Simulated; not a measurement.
# HfSi2N4 monolayer in a perpendicular field, part 2 of 3

What dipole does a perpendicular field induce in the HfSi2N4 monolayer, and does the gap follow? A positive field points along +c.

Plane-wave DFT, PBE-D3(BJ), built-in PAW (the session's first sound run).

So far. Step 2 (Relaxation): The lattice constant a goes from 2.920 to 3.020 Å.

**3. Single point, field 0**

A sawtooth potential applies the field, turning back in the middle of the vacuum. With the dipole correction the typed value is the field outside the slab. The induced dipole is small, so the SCF threshold is tight.

The cell differs from the one that the last finished run ended in (c 45.964 → 24.941 Å).

input.yaml

```yaml
crystal:
  lattice:
    - [3.0203796831, 0.0, 0.0]
    - [-1.5101898415, 2.6157255346, 0.0]
    - [0.0, 0.0, 24.9411434976]
  atoms:
    - { symbol: "N", position: [0.0, 0.0, 0.3608495337] }
    - { symbol: Si, position: [0.3333333333, 0.6666666667, 0.3801027645] }
    - { symbol: "N", position: [0.3333333333, 0.6666666667, 0.4498086544] }
    - { symbol: Hf, position: [0.0, 0.0, 0.5] }
    - { symbol: "N", position: [0.3333333333, 0.6666666667, 0.5501913456] }
    - { symbol: Si, position: [0.3333333333, 0.6666666667, 0.6198972355] }
    - { symbol: "N", position: [0.0, 0.0, 0.6391504663] }
kpoints:
  mp_grid: { grid: [18, 18, 1] }
  band_path:
    path: [[0, 0, 0], [0.5, 0, 0], [0.33333333, 0.33333333, 0], [0, 0, 0]]
    npoints: 16
hamiltonian:
  xc: pbe
  dispersion: d3bj
scf:
  occupations: { method: fermi_dirac, width: 0.02585 }
  convergence: { dr2_threshold: 1.0e-10 }
efield:
  axis: 3
  dipole_correction: true
  ramp_position: 0.97
  ramp_width: 0.06
  amplitude: 0
output:
  dos: { projected: true, e_range: [-6, 5] }
  bader: true
  write_potential: true
  write_density: true
  volumetric_format: npy
  elf: true
```

On the command line:

```
$ dft run input.yaml --threads 2 --pin off --max-ram 3072MiB --backend cpu --events-out ev --progress --plain --runs-dir out
```

Numbers of over 12 decimals in the logs are rounded to 6 here.

What it wrote:

```text
[...]
Crystal: 7 atoms, lattice volume = 197.047 Å³
Basis set: ecut = 420 eV, 3803 PW (Γ)
Bands: 34, of which v1, the nominal top of the filled ones, is band 27 counted from 1 (26 counted from 0)
Symmetry: 6 space group operations
k-points: 37 of 324 (time reversal used)
[...]
SCF iter   1: F=—  HF=-18537.609153 eV  |F-HF|=—  |Δ(HF+E_count)|=         —  Δρ=4.51e-3  dr2=1.35e-1  ethr=1.77e-3  p=-0.000 e·Å  D=-5.03e-14 V/Å  ΔV_dip=0.00 eV  dr2_dipole=7.07e-10  V_vac-E_F(+/−)=4.75/4.75 eV  ⟨swp⟩=9.1  Hψ=7395  notcnv=0  defer=10
efield: sawtooth ramp at fractional position 0.9700 (set: `efield.ramp_position`, or a place that a band, a saddle search or an elastic batch's reference lends), width 0.0600; the density the first Hamiltonian is built on has a dipole p = -0.000 e·Å; the dipole correction subtracts the counter field D = -5.03e-14 V/Å, which shifts the + side's vacuum level by +0.00 eV against the − side's; the planar-averaged density in the ramp window peaks in size at 1.4e-5 e/Å³
[...]
SCF iter   2: F=—  HF=-18537.632239 eV  |F-HF|=—  |Δ(HF+E_count)|=   2.31e-2  Δρ=5.47e-3  dr2=2.74e-1  ethr=2.51e-4  p=0.000 e·Å  D=1.80e-5 V/Å  ΔV_dip=-0.00 eV  dr2_dipole=1.31e-7  V_vac-E_F(+/−)=5.80/5.80 eV  ⟨swp⟩=4.5  Hψ=2799  notcnv=0  defer=88
[...]
SCF iter  13: F=-18537.588203 eV  HF=-18537.588203 eV  |F-HF|=6.91e-11  |Δ(HF+E_count)|=  2.84e-10  Δρ=2.05e-7  dr2=7.31e-11  ethr=1.00e-12  p=0.000 e·Å  D=5.86e-8 V/Å  ΔV_dip=-0.00 eV  dr2_dipole=3.90e-14  V_vac-E_F(+/−)=5.55/5.55 eV  ⟨swp⟩=13.6  Hψ=4848  notcnv=0
SCF 1 converged in 13 iterations: F = -18537.588203 eV  dr2 = 7.31e-11
[...]
NSCF: frozen V_eff on 49 k-points
efield: sawtooth ramp at fractional position 0.9700 (kept from the solve that this one continues, or follows in the run), width 0.0600; the density the first Hamiltonian is built on has a dipole p = 0.000 e·Å; the dipole correction subtracts the counter field D = 5.86e-8 V/Å, which shifts the + side's vacuum level by -0.00 eV against the − side's; the planar-averaged density in the ramp window peaks in size at 8.2e-7 e/Å³
[...]
SCF converged after 13 iterations
Free energy (F): -18537.588203 eV
[...]
Internal energy: -18537.588203 eV  (E = F + TS)
E sigma→0 (E₀):  -18537.588203 eV
Fermi energy:    1.496559 eV
Dipole field:    D = -0.000000 V/Å  (p = -0.000000 e·Å, saw-weighted, corrected)
Work function:   Φ+ = 5.5534 eV   Φ− = 5.5534 eV
Levels:          The Fermi level and band energies are counted from a zero that moves with the ramp; work functions are not
[...]
--- Band table (eV; the first three rows and the last of 37) ---
  k-point 0: bands = [... 23 lower, -1.3724, -0.2502, -0.0873, -0.0873, 3.2822, 4.8976, 5.2558, 6.2268, ... 3 higher]
  k-point 1: bands = [... 23 lower, -1.3203, -0.2833, -0.1404, -0.0627, 3.3445, 5.0195, 5.1066, 6.2581, ... 3 higher]
  k-point 2: bands = [... 23 lower, -1.1709, -0.3966, -0.2879, -0.0455, 3.3321, 5.0098, 5.3025, 6.3507, ... 3 higher]
  k-point 36: bands = [... 23 lower, -2.0229, -1.8797, -0.0783, 0.7346, 3.0203, 6.1734, 6.3812, 7.4090, ... 3 higher]
--- Bader charges: 7 sites ---
  site symbol  charge [e]  shift [e]
     0      N     -2.2579     0.0091
     1     Si      3.0450     0.0124
     2      N     -1.9039     0.0008
     3     Hf      2.2337     0.0052
     4      N     -1.9039     0.0008
     5     Si      3.0450     0.0124
     6      N     -2.2579     0.0091
  estimated error of the sums over rays = 5.3e-4 e
```

Wall time 47 s (2 threads of Arm Neoverse V2, shared host); peak memory 0.57 GiB.

Numbers from this step:

```
gap on the k-mesh                  : 1.574 eV
dipole along the normal            : -2.28e-7 e·Å
gap along the path                 : 1.575 eV
smallest direct gap along the path : 2.214 eV
ionisation energy, upper face      : 6.315 eV
electron affinity, upper face      : 4.741 eV
gap, the smaller of path and mesh  : 1.574 eV
```

Running mean over a fixed 2.6 Å (it still follows the layers) of the planar mean; the ramp of the sawtooth is left out. The electron's electrostatic potential energy less the Fermi level by z:

z (Å), electron's electrostatic potential energy less the Fermi level (eV) and a bar from the least value:
```
      3.5        5.6 ##############################
      4.0        5.6 ##############################
      4.5        5.6 ##############################
      5.0        5.6 ##############################
      5.5        5.5 ##############################
      6.0        5.5 ##############################
      6.5        5.5 ##############################
      7.0        5.1 #############################
      7.5        3.1 ##########################
      8.0       -1.2 ##################
      8.5       -5.3 ##########
      9.0       -7.4 #######
      9.5       -8.3 #####
     10.0       -9.2 ###
     10.5       -8.0 ######
     11.0       -7.1 #######
     11.5       -8.4 #####
     12.0      -10.3 #
     12.5      -11.1 
     13.0      -10.2 ##
     13.5       -8.2 #####
     14.0       -7.1 #######
     14.5       -8.2 #####
     15.0       -9.1 ####
     15.5       -8.2 #####
     16.0       -7.3 #######
     16.5       -4.9 ###########
     17.0       -0.7 ###################
     17.5        3.5 ##########################
     18.0        5.2 #############################
     18.5        5.5 ##############################
     19.0        5.5 ##############################
     19.5        5.5 ##############################
     20.0        5.6 ##############################
     20.5        5.6 ##############################
     21.0        5.6 ##############################
     21.5        5.6 ##############################
```

The density of states has structure finer than the step of the table below, so its rows give means over 0.25 eV, whole bins alone (the curve runs from -6 to 2.79 eV). Peaks (eV: height): -5.640: 5.08, -4.870: 12.8, -2.470: 6.22, -1.890: 5.82, -1.670: 15.4, -1.450: 5.11, 0.840: 7.20.

The density of states by energy, zero at the Fermi level of the run, which the smearing sets inside the gap; means over each step:

```
energy (eV)  density of states (states/eV a cell)
      -5.75                                  2.75
      -5.50                                  3.29
      -5.25                                  4.30
      -5.00                                  6.24
      -4.75                                  7.05
      -4.50                                  2.86
      -4.25                                  2.66
      -4.00                                  3.15
      -3.75                                  2.21
      -3.50                                  1.25
      -3.25                                  2.02
      -3.00                                  2.74
      -2.75                                  4.28
      -2.50                                  4.94
      -2.25                                  3.61
      -2.00                                  3.97
      -1.75                                  7.23
      -1.50                                  4.68
      -1.25                                  1.07
      -1.00                                 0.886
      -0.75                                 0.305
      -0.50                                     0
      -0.25                                     0
       0.00                                     0
       0.25                                     0
       0.50                                     0
       0.75                                  1.28
       1.00                                  3.79
       1.25                                  1.48
       1.50                                 0.727
       1.75                                 0.604
       2.00                                0.0156
       2.25                                     0
```

Projected DOS per atom over height of the atomic layer and energy from the Fermi level. Layers: N Si N Hf N Si N from below.

Ten even steps from '_' (0.00 states/eV) to '@' (2.59 states/eV), each cell a mean:
```
______________
______________
______..______
______::______
______@@______
______________
______________
______________
______________
______________
..__::__::__..
++__**..**__++
::__--..--__::
--__==::==__--
..__--..--__..
____......____
..__......__..
::__......__::
--..::..::..--
==::==::==::==
::..::..::..::
..__......__..
```
Columns: height of the atomic layer (Å) from 9 to 15.9 (not evenly spaced); rows upwards: energy from the Fermi level (eV) from -5.96 to 2.77.

Electronic bands along the path, in eV, zero at the Fermi level of the run, which the smearing sets inside the gap:

```
  point  band 24  band 25  band 26  band 27  band 28  band 29  band 30  band 31
      Γ    -2.87    -1.75    -1.58    -1.58     1.79     3.40     3.76     4.73
halfway    -2.46    -2.37    -2.04    -1.66     1.07     3.67     3.93     5.42
      M    -3.00    -1.87    -1.80    -1.38     0.84     2.68     2.88     6.61
halfway    -3.02    -2.39    -1.63    -1.16     1.11     4.17     4.21     5.57
      K    -3.52    -3.38    -1.57    -0.76     1.52     4.68     4.88     5.91
halfway    -2.53    -1.95    -1.91    -1.66     0.98     4.46     4.91     5.24
      Γ    -2.87    -1.75    -1.58    -1.58     1.79     3.40     3.76     4.73
```

Valence density in the ca plane at fractional y = 0.667, with atoms of Si and N within 0.2 Å of it. It is the smooth field of the valence electrons, not physical close to the nuclei.

Values in e/Å³, 5 rows by 16 columns, each cell a mean:
```
0.0 0.0 0.0 0.0 0.0 0.0 0.0 0.4 0.4 0.1 0.3 1.1 0.2 0.1 0.5 0.3
0.0 0.0 0.0 0.0 0.0 0.0 0.0 0.3 0.4 0.3 0.5 0.6 0.5 0.2 0.5 0.2
0.0 0.0 0.0 0.0 0.0 0.0 0.0 0.2 0.3 1.3 1.9 0.4 2.2 0.9 0.3 0.2
0.0 0.0 0.0 0.0 0.0 0.0 0.0 0.2 0.2 1.7 2.4 0.5 2.8 1.2 0.2 0.1
0.0 0.0 0.0 0.0 0.0 0.0 0.0 0.3 0.4 0.5 0.8 0.5 0.8 0.4 0.4 0.2
```
Columns run along c (16.0 Å, from fractional 0.05 to 0.69 of the cell), rows up along a (3.0 Å). Atoms in or near the plane, at fractional coordinates: Si at (0.38, 0.33), N at (0.45, 0.33), N at (0.55, 0.33), Si at (0.62, 0.33).

ELF in the ca plane at fractional y = 0.667, with atoms of Si and N within 0.2 Å of it. It is the smooth field of the valence electrons, not physical close to the nuclei.

Ten even steps from '0' (0.00) to '9' (0.86), each cell a mean:
```
00000000002467775211212442121114777642100000
00000000002467775201112442111014777652100000
00000000001246885235762122476424787531000000
00000000000135653478997215998853466410000000
00000000000012221698468427836982212210000000
00000000000012222698358427726982312210000000
00000000000135542489897215988862355310000000
00000000001246885336773212577434787531000000
```
Columns run along c (16.0 Å, from fractional 0.15 to 0.80 of the cell), rows up along a (3.0 Å). Atoms in or near the plane, at fractional coordinates: Si at (0.38, 0.33), N at (0.45, 0.33), N at (0.55, 0.33), Si at (0.62, 0.33).

Electrostatic potential energy in the ca plane at fractional y = 0.667, with atoms of Si and N within 0.2 Å of it. With pseudopotentials it is smooth inside the atoms' cores, unlike the true potential.

Ten even steps from '0' (-58 eV) to '9' (7 eV), each cell a mean:
```
99999999999999999999988899998765689999988999
99999999999999999999988899998765689999988999
99999999999999999999987789998877789998877899
99999999999999999999863358866888875687434789
99999999999999999999730026401588840155100489
99999999999999999999730026400588830155100489
99999999999999999999852257745788874587423689
99999999999999999999987788998877788998777899
```
Columns run along c (16.0 Å, from fractional 0.05 to 0.69 of the cell; values clipped at the 3rd and 97th percentile), rows up along a (3.0 Å). Atoms in or near the plane, at fractional coordinates: Si at (0.38, 0.33), N at (0.45, 0.33), N at (0.55, 0.33), Si at (0.62, 0.33).

The gap is 1.57 eV, with the valence edge 6.32 eV and the conduction edge 4.74 eV under the upper vacuum level. Spin-orbit coupling, left out in this run, matters for the bands of elements this heavy.

**4. Single point, field 0.03 V/Å**

input.yaml, as its differences from that of step 3:

```diff
@@ -29,6 +29,4 @@
   ramp_width: 0.06
-  amplitude: 0
+  amplitude: 0.03
 output:
-  dos: { projected: true, e_range: [-6, 5] }
-  bader: true
   write_potential: true
@@ -36,2 +34 @@
   volumetric_format: npy
-  elf: true
```

What it wrote:

```text
[...]
Crystal: 7 atoms, lattice volume = 197.047 Å³
Basis set: ecut = 420 eV, 3803 PW (Γ)
Bands: 34, of which v1, the nominal top of the filled ones, is band 27 counted from 1 (26 counted from 0)
Symmetry: 6 space group operations
k-points: 37 of 324 (time reversal used)
[...]
k-point 0: bands = [... 23 lower, -1.3724, -0.2502, -0.0873, -0.0873, 3.2821, 4.8971, 5.2561, 6.2268, ... 3 higher]
  k-point 1: bands = [... 23 lower, -1.3203, -0.2833, -0.1404, -0.0627, 3.3445, 5.0175, 5.1085, 6.2581, ... 3 higher]
  k-point 2: bands = [... 23 lower, -1.1709, -0.3966, -0.2879, -0.0455, 3.3320, 5.0090, 5.3030, 6.3507, ... 3 higher]
  k-point 36: bands = [... 23 lower, -2.0229, -1.8798, -0.0784, 0.7347, 3.0203, 6.1734, 6.3811, 7.4090, ... 3 higher]
[key lines of the parts left out:]
SCF converged after 17 iterations
Free energy (F): -18537.588359 eV
Fermi energy:    1.496596 eV
Dipole field:    D = 0.009588 V/Å  (p = 0.010441 e·Å, saw-weighted, corrected)
```

The job ended after 28 s (2 threads; peak memory 0.56 GiB).

The dipole is 0.0104 e·Å, and the gap 1.574 eV.

**5. Atoms held, field -0.03 V/Å**

input.yaml, as its differences from that of step 4:

```diff
@@ -29,3 +29,3 @@
   ramp_width: 0.06
-  amplitude: 0.03
+  amplitude: -0.03
 output:
```

What it wrote:

```text
[...]
Crystal: 7 atoms, lattice volume = 197.047 Å³
Basis set: ecut = 420 eV, 3803 PW (Γ)
Bands: 34, of which v1, the nominal top of the filled ones, is band 27 counted from 1 (26 counted from 0)
Symmetry: 6 space group operations
k-points: 37 of 324 (time reversal used)
[...]
k-point 0: bands = [... 23 lower, -1.3724, -0.2502, -0.0873, -0.0873, 3.2821, 4.8971, 5.2561, 6.2268, ... 3 higher]
  k-point 1: bands = [... 23 lower, -1.3203, -0.2833, -0.1404, -0.0627, 3.3445, 5.0175, 5.1085, 6.2581, ... 3 higher]
  k-point 2: bands = [... 23 lower, -1.1709, -0.3966, -0.2879, -0.0455, 3.3320, 5.0090, 5.3030, 6.3507, ... 3 higher]
  k-point 36: bands = [... 23 lower, -2.0229, -1.8798, -0.0784, 0.7347, 3.0203, 6.1734, 6.3811, 7.4090, ... 3 higher]
[key lines of the parts left out:]
SCF converged after 18 iterations
Free energy (F): -18537.588359 eV
Fermi energy:    1.496596 eV
Dipole field:    D = -0.009592 V/Å  (p = -0.010445 e·Å, saw-weighted, corrected)
```

The job ended after 30 s (2 threads; peak memory 0.56 GiB; 59 s of CPU time).

The dipole is -0.0104 e·Å, and the gap 1.574 eV.

**6. Single point, field 0.15 V/Å**

input.yaml, as its differences from that of step 5:

```diff
@@ -29,3 +29,3 @@
   ramp_width: 0.06
-  amplitude: -0.03
+  amplitude: 0.15
 output:
```

What it wrote:

```text
[...]
Crystal: 7 atoms, lattice volume = 197.047 Å³
Basis set: ecut = 420 eV, 3803 PW (Γ)
Bands: 34, of which v1, the nominal top of the filled ones, is band 27 counted from 1 (26 counted from 0)
Symmetry: 6 space group operations
k-points: 37 of 324 (time reversal used)
[...]
k-point 0: bands = [... 23 lower, -1.3725, -0.2491, -0.0877, -0.0877, 3.2807, 4.8840, 5.2635, 6.2262, ... 3 higher]
  k-point 1: bands = [... 23 lower, -1.3206, -0.2824, -0.1407, -0.0628, 3.3433, 4.9805, 5.1399, 6.2575, ... 3 higher]
  k-point 2: bands = [... 23 lower, -1.1714, -0.3957, -0.2882, -0.0451, 3.3314, 4.9913, 5.3139, 6.3501, ... 3 higher]
  k-point 36: bands = [... 23 lower, -2.0235, -1.8801, -0.0810, 0.7368, 3.0199, 6.1730, 6.3789, 7.4098, ... 3 higher]
[key lines of the parts left out:]
SCF converged after 18 iterations
Free energy (F): -18537.592118 eV
Fermi energy:    1.497452 eV
Dipole field:    D = 0.047937 V/Å  (p = 0.052201 e·Å, saw-weighted, corrected)
```

Run time: 29 s. Hardware: 2 threads; peak memory 0.56 GiB; 57 s of CPU time.

The dipole is 0.0522 e·Å, and the gap 1.572 eV.

**7. Atoms held, field 0.25 V/Å**

input.yaml, as its differences from that of step 6:

```diff
@@ -29,3 +29,3 @@
   ramp_width: 0.06
-  amplitude: 0.15
+  amplitude: 0.25
 output:
```

What it wrote:

```text
[...]
Crystal: 7 atoms, lattice volume = 197.047 Å³
Basis set: ecut = 420 eV, 3803 PW (Γ)
Bands: 34, of which v1, the nominal top of the filled ones, is band 27 counted from 1 (26 counted from 0)
Symmetry: 6 space group operations
k-points: 37 of 324 (time reversal used)
[...]
k-point 0: bands = [... 23 lower, -1.3727, -0.2472, -0.0884, -0.0884, 3.2780, 4.8597, 5.2746, 5.8711, ... 3 higher]
  k-point 1: bands = [... 23 lower, -1.3210, -0.2808, -0.1414, -0.0629, 3.3411, 4.9335, 5.1753, 5.9278, ... 3 higher]
  k-point 2: bands = [... 23 lower, -1.1723, -0.3942, -0.2887, -0.0445, 3.3303, 4.9601, 5.3311, 6.1246, ... 3 higher]
  k-point 36: bands = [... 23 lower, -2.0247, -1.8807, -0.0857, 0.7406, 3.0190, 6.1721, 6.3750, 7.4112, ... 3 higher]
[key lines of the parts left out:]
SCF converged after 17 iterations
Free energy (F): -18537.599078 eV
Fermi energy:    1.499016 eV
Dipole field:    D = 0.079910 V/Å  (p = 0.087018 e·Å, saw-weighted, corrected)
```

Wall time 29 s (2 threads); peak memory 0.56 GiB; 57 s of CPU time.

The dipole is 0.0870 e·Å, and the gap 1.567 eV.

**8. Atoms held, field -0.25 V/Å**

input.yaml, as its differences from that of step 7:

```diff
@@ -29,4 +29,6 @@
   ramp_width: 0.06
-  amplitude: 0.25
+  amplitude: -0.25
 output:
+  dos: { projected: true, e_range: [-6, 5] }
+  bader: true
   write_potential: true
@@ -34 +36,2 @@
   volumetric_format: npy
+  elf: true
```

What it wrote:

```text
[...]
Crystal: 7 atoms, lattice volume = 197.047 Å³
Basis set: ecut = 420 eV, 3803 PW (Γ)
Bands: 34, of which v1, the nominal top of the filled ones, is band 27 counted from 1 (26 counted from 0)
Symmetry: 6 space group operations
k-points: 37 of 324 (time reversal used)
[...]
k-point 36: bands = [... 23 lower, -2.0247, -1.8807, -0.0857, 0.7406, 3.0190, 6.1721, 6.3750, 7.4112, ... 3 higher]
--- Bader charges: 7 sites ---
  site symbol  charge [e]  shift [e]
     0      N     -2.2523     0.0091
     1     Si      3.0459     0.0124
     2      N     -1.9016     0.0007
     3     Hf      2.2336     0.0052
     4      N     -1.9062     0.0008
     5     Si      3.0441     0.0124
     6      N     -2.2635     0.0091
  estimated error of the sums over rays = 5.3e-4 e
[key lines of the parts left out:]
SCF converged after 18 iterations
Free energy (F): -18537.599078 eV
Fermi energy:    1.499017 eV
Dipole field:    D = -0.079904 V/Å  (p = -0.087012 e·Å, saw-weighted, corrected)
```

Run time: 53 s. Hardware: 2 threads; peak memory 0.56 GiB; 1.8 min of CPU time.

The dipole is -0.0870 e·Å, and the gap 1.567 eV.

(Continued in part 3 of 3.)

[Logs are printed without paths, hosts, clocks, repeated set-up lines and the standing remarks that a program may print on its own settings, such as how far it seeks lower states.]

[Hosts, paths, dates, database ids (printed as entryN), source tags and the programs' standing remarks are cut or masked in the printed files.]

[Maps of the electrostatic potential energy from the program leave out the sawtooth potential of an applied field or a dipole correction, so their vacuum need not be flat; planar profiles and work functions include it.]
